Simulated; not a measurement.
# Simulated STM of Cu(110)-(2x1)-S added row, part 3 of 3

What would an STM show on Cu(110)-(2x1)-S added row at several biases?

Plane-wave DFT, LDA, built-in PAW (the session's first sound run).

So far, work function, upper face (eV): step 2 (relaxing the slab) 5.76; step 3 (images and spectra) 5.80.

## (4) Varying the input

Level of this step: plane-wave DFT, LDA, built-in PAW; Tersoff-Hamann images.

A run with a changed input: it repeats the earlier run that gave the images with kpoints.mp_grid.grid from [16, 12, 1] to [4, 3, 1]; its output block differs too.

Input file input.yaml:

```yaml
crystal:
  lattice:
    - [3.61, 0.0, 0.0]
    - [0.0, 5.1053109602, 0.0]
    - [0.0, 0.0, 23.0053109602]
  atoms:
    - { symbol: Cu, position: [0.0, 0.0, 0.3694799003] }
    - { symbol: Cu, position: [0.0, 0.5, 0.3694799003] }
    - { symbol: Cu, position: [0.5, 0.25, 0.4249595998] }
    - { symbol: Cu, position: [0.5, 0.75, 0.4249595998] }
    - { symbol: Cu, position: [0.0, 0.0, 0.4723299804] }
    - { symbol: Cu, position: [0.0, 0.5, 0.4784601454] }
    - { symbol: Cu, position: [0.5, 0.2539399508, 0.5301301427] }
    - { symbol: Cu, position: [0.5, 0.7460600492, 0.5301301427] }
    - { symbol: Cu, position: [0.0, 0.0, 0.5739909255] }
    - { symbol: S, position: [0.5, 0.0, 0.6176824825] }
kpoints:
  mp_grid: { grid: [4, 3, 1] }
hamiltonian:
  xc: lda
scf:
  occupations: { method: fermi_dirac, width: 0.05 }
  convergence: { dr2_threshold: 1.0e-09 }
  n_extra_bands: 22
efield:
  axis: 3
  dipole_correction: true
  ramp_position: 0.97
  ramp_width: 0.06
output:
  band_densities: [{ e_range: [-0.7, 0] }, { e_range: [0, 0.7] }]
  write_potential: true
  write_density: true
  volumetric_format: npy
```

Command:

```console
> dft run input.yaml --threads 4 --pin off --max-ram 6144MiB --backend cpu --events-out ev --progress --plain --runs-dir out
```

Numbers of over 12 decimals in the logs are rounded to 6 here.

Log:

```text
[...]
Crystal: 10 atoms, lattice volume = 423.992 Å³
Basis set: ecut = 420 eV, 8257 PW (Γ)
Bands: 111, of which v1, the nominal top of the filled ones, is band 89 counted from 1 (88 counted from 0)
Symmetry: 4 space group operations
[...]
k-points: 6 of 12
[...]
SCF iter   1: F=—  HF=-59867.302477 eV  |F-HF|=—  |Δ(HF+E_count)|=         —  Δρ=1.09e-2  dr2=4.41e-1  ethr=1.77e-3  p=-0.128 e·Å  D=-5.45e-2 V/Å  ΔV_dip=1.25 eV  dr2_dipole=7.53e-2  V_vac-E_F(+/−)=5.60/4.35 eV  ⟨swp⟩=8.8  Hψ=3194  notcnv=0  defer=49
[...]
SCF iter  16: F=-59867.227160 eV  HF=-59867.227160 eV  |F-HF|=6.77e-9  |Δ(HF+E_count)|=   1.49e-8  Δρ=4.42e-7  dr2=7.82e-10  ethr=1.00e-12  p=-0.104 e·Å  D=-4.44e-2 V/Å  ΔV_dip=1.02 eV  dr2_dipole=1.06e-12  V_vac-E_F(+/−)=5.66/4.64 eV  ⟨swp⟩=17.2  Hψ=3087  notcnv=0
SCF 1 converged in 16 iterations: F = -59867.227160 eV  dr2 = 7.82e-10
[...]
SCF converged after 16 iterations
Free energy (F): -59867.227160 eV
[...]
Internal energy: -59867.182846 eV  (E = F + TS)
E sigma→0 (E₀):  -59867.205003 eV
Entropy (-TS):   -0.044314 eV (-4.431 meV/atom)
Fermi energy:    0.759312 eV
Dipole field:    D = -0.044361 V/Å  (p = -0.103944 e·Å, saw-weighted, corrected)
Work function:   Φ+ = 5.6587 eV   Φ− = 4.6381 eV
[...]
--- Band table (eV; the first three rows and the last of 6) ---
  k-point 0: bands = [... 85 lower, -0.2328, 0.5118, 0.6647, 0.6824, 1.3811, 2.1035, 2.2214, 3.7838, ... 18 higher]
  k-point 1: bands = [... 85 lower, -0.7718, -0.3336, 0.3922, 0.7587, 1.9181, 2.9419, 4.3382, 4.8209, ... 18 higher]
  k-point 2: bands = [... 85 lower, -0.3521, -0.1600, 0.7652, 0.9139, 1.0557, 1.6926, 2.7817, 3.0511, ... 18 higher]
  k-point 5: bands = [... 85 lower, -0.4444, -0.0330, 0.0705, 0.4707, 0.5197, 1.2721, 1.9607, 2.9466, ... 18 higher]
--- Band densities, each state counted as filled ---
  window                                       electrons  max residual (eV)  cut levels
  e_range: [-0.7, 0]                            2.333333             1.9e-6           0
  e_range: [0, 0.7]                             2.500000             3.4e-5           0
```

Wall time 12 s (4 threads of Arm Neoverse V2, shared host); peak memory 1.2 GiB; 46 s of CPU time.

```
                                    quantity  this run  earlier run  difference
              work function, upper face (eV)     5.659        5.801       -0.14
              work function, lower face (eV)     4.638        4.711      -0.073
               dipole along the normal (e·Å)   -0.1039      -0.1110      0.0071
              decay constant at -0.7 V (Å⁻¹)     1.358        1.399      -0.040
corrugation at -0.7 V, setpoint from 3 Å (Å)     1.423        1.382       0.042
              decay constant at +0.7 V (Å⁻¹)     1.271        1.344      -0.073
corrugation at +0.7 V, setpoint from 3 Å (Å)     1.064        1.141      -0.077
```

What moves beyond 0.01 in its unit (for the dipole 0.5 % and 5e-5 e·Å, for corrugations under 0.1 Å a tenth of their size): work function, upper face (-0.142 eV), dipole along the normal (+0.00711 e·Å), corrugation at +0.7 V, setpoint from 3 Å (-0.0772 Å), decay constant at +0.7 V (-0.0729 Å⁻¹) and work function, lower face (-0.0727 eV), among others.

The change shows in the results, which are not taken further.

## (5) Varying the input

Another changed input: it repeats the earlier run that gave the images with efield.dipole_correction from true to false and efield.amplitude to 0.3; its output block differs too.

Edit input.yaml of step 4 so:

```diff
@@ -17,3 +17,3 @@
 kpoints:
-  mp_grid: { grid: [4, 3, 1] }
+  mp_grid: { grid: [16, 12, 1] }
 hamiltonian:
@@ -26,5 +26,6 @@
   axis: 3
-  dipole_correction: true
+  dipole_correction: false
   ramp_position: 0.97
   ramp_width: 0.06
+  amplitude: 0.3
 output:
```

Log:

```text
[...]
Crystal: 10 atoms, lattice volume = 423.992 Å³
Basis set: ecut = 420 eV, 8257 PW (Γ)
Bands: 111, of which v1, the nominal top of the filled ones, is band 89 counted from 1 (88 counted from 0)
Symmetry: 4 space group operations
[...]
k-points: 63 of 192
[...]
SCF iter   1: F=—  HF=-59868.140030 eV  |F-HF|=—  |Δ(HF+E_count)|=         —  Δρ=2.19e-2  dr2=1.82e1  ethr=1.77e-3  p=-0.128 e·Å  V_vac-E_F(+/−)=8.21/2.02 eV  ⟨swp⟩=9.3  Hψ=35863  notcnv=0  defer=509
[...]
SCF iter  16: F=-59867.371078 eV  HF=-59867.371078 eV  |F-HF|=4.30e-9  |Δ(HF+E_count)|=   5.86e-9  Δρ=5.48e-7  dr2=9.91e-10  ethr=1.00e-12  p=0.192 e·Å  V_vac-E_F(+/−)=8.42/2.62 eV  ⟨swp⟩=17.6  Hψ=34102  notcnv=0
SCF 1 converged in 16 iterations: F = -59867.371078 eV  dr2 = 9.91e-10
[...]
SCF converged after 16 iterations
Free energy (F): -59867.371078 eV
[...]
Internal energy: -59867.339474 eV  (E = F + TS)
E sigma→0 (E₀):  -59867.355276 eV
Entropy (-TS):   -0.031604 eV (-3.160 meV/atom)
Fermi energy:    0.517180 eV
Dipole field:    D = 0.082087 V/Å  (p = 0.192340 e·Å, saw-weighted)
Work function:   not extracted (applied field tilts the vacuum); planar V_es + V_field profile in the machine report
[...]
--- Band table (eV; the first three rows and the last of 63) ---
  k-point 0: bands = [... 85 lower, -0.3936, 0.4001, 0.4891, 0.5248, 1.2135, 1.9410, 2.0479, 3.6321, ... 18 higher]
  k-point 1: bands = [... 85 lower, -0.4125, -0.0293, 0.4299, 0.9079, 1.2546, 1.7357, 2.5220, 3.7003, ... 18 higher]
  k-point 2: bands = [... 85 lower, -0.5694, -0.3293, 0.5018, 0.5822, 1.4868, 2.2884, 2.8930, 3.8865, ... 18 higher]
  k-point 62: bands = [... 85 lower, -0.4918, -0.4595, -0.0147, 0.0939, 0.9337, 0.9906, 1.6516, 2.2947, ... 18 higher]
--- Band densities, each state counted as filled ---
  window                                       electrons  max residual (eV)  cut levels
  e_range: [-0.7, 0]                            2.937500             4.2e-6           0
  e_range: [0, 0.7]                             2.031250             4.3e-4           0
```

It took 2.3 min on 4 threads; peak memory 3.2 GiB.

```
                                    quantity  this run  earlier run  difference
               dipole along the normal (e·Å)    0.1923      -0.1110        0.30
              decay constant at -0.7 V (Å⁻¹)     1.538        1.399        0.14
corrugation at -0.7 V, setpoint from 3 Å (Å)     1.311        1.382      -0.071
              decay constant at +0.7 V (Å⁻¹)     1.482        1.344        0.14
corrugation at +0.7 V, setpoint from 3 Å (Å)     1.102        1.141      -0.039
```

The applied field differs between the two, so the dipoles differ in any case.

With the dipole correction off, the periodic images add a field of their own to the typed one.

Besides the dipole, what moves beyond 0.01 in its unit (for the dipole 0.5 % and 5e-5 e·Å, for corrugations under 0.1 Å a tenth of their size): decay constant at -0.7 V (+0.139 Å⁻¹), decay constant at +0.7 V (+0.138 Å⁻¹), corrugation at -0.7 V, setpoint from 3 Å (-0.0707 Å) and corrugation at +0.7 V, setpoint from 3 Å (-0.0391 Å).

These numbers are not those of the isolated slab.

## (6) Results

```json
{"work function": "5.80 eV", "filled states, sample bias -0.2 V, setpoint the mean density at 3 Å": "corrugation 1.4 Å, highest over S", "filled states, sample bias -0.2 V, setpoint the mean density at 4.5 Å": "corrugation 0.67 Å, highest over S", "filled states, sample bias -0.7 V, setpoint the mean density at 3 Å": "corrugation 1.4 Å, highest over S", "filled states, sample bias -0.7 V, setpoint the mean density at 4.5 Å": "corrugation 0.73 Å, highest over S", "filled states, sample bias -1.5 V, setpoint the mean density at 3 Å": "corrugation 1.3 Å, highest over S", "filled states, sample bias -1.5 V, setpoint the mean density at 4.5 Å": "corrugation 0.66 Å, highest over S", "empty states, sample bias +0.2 V, setpoint the mean density at 3 Å": "corrugation 1.3 Å, highest over S", "empty states, sample bias +0.2 V, setpoint the mean density at 4.5 Å": "corrugation 0.57 Å, highest over S", "empty states, sample bias +0.7 V, setpoint the mean density at 3 Å": "corrugation 1.1 Å, highest over S", "empty states, sample bias +0.7 V, setpoint the mean density at 4.5 Å": "corrugation 0.50 Å, highest over S", "empty states, sample bias +1.5 V, setpoint the mean density at 3 Å": "corrugation 1.4 Å, highest over S", "empty states, sample bias +1.5 V, setpoint the mean density at 4.5 Å": "corrugation 0.57 Å, highest over S"}
```

**Reading.** The bright spots lie over S in the filled states and over S in the empty states, with corrugations from 0.50 to 1.4 Å. Between 3 and 5 Å the density falls as exp(−2κz) with κ from 1.19 to 1.43 Å⁻¹, so the current drops by a factor of 11 to 17 per ångström. The Tersoff-Hamann model takes an s-wave tip and leaves out forces between tip and sample. The in-plane cell was held at the value typed in, not relaxed.

[Logs are printed without paths, hosts, clocks, repeated set-up lines and the standing remarks that a program may print on its own settings, such as how far it seeks lower states.]

[Hosts, paths, dates, database ids (printed as entryN), source tags and the programs' standing remarks are cut or masked in the printed files.]
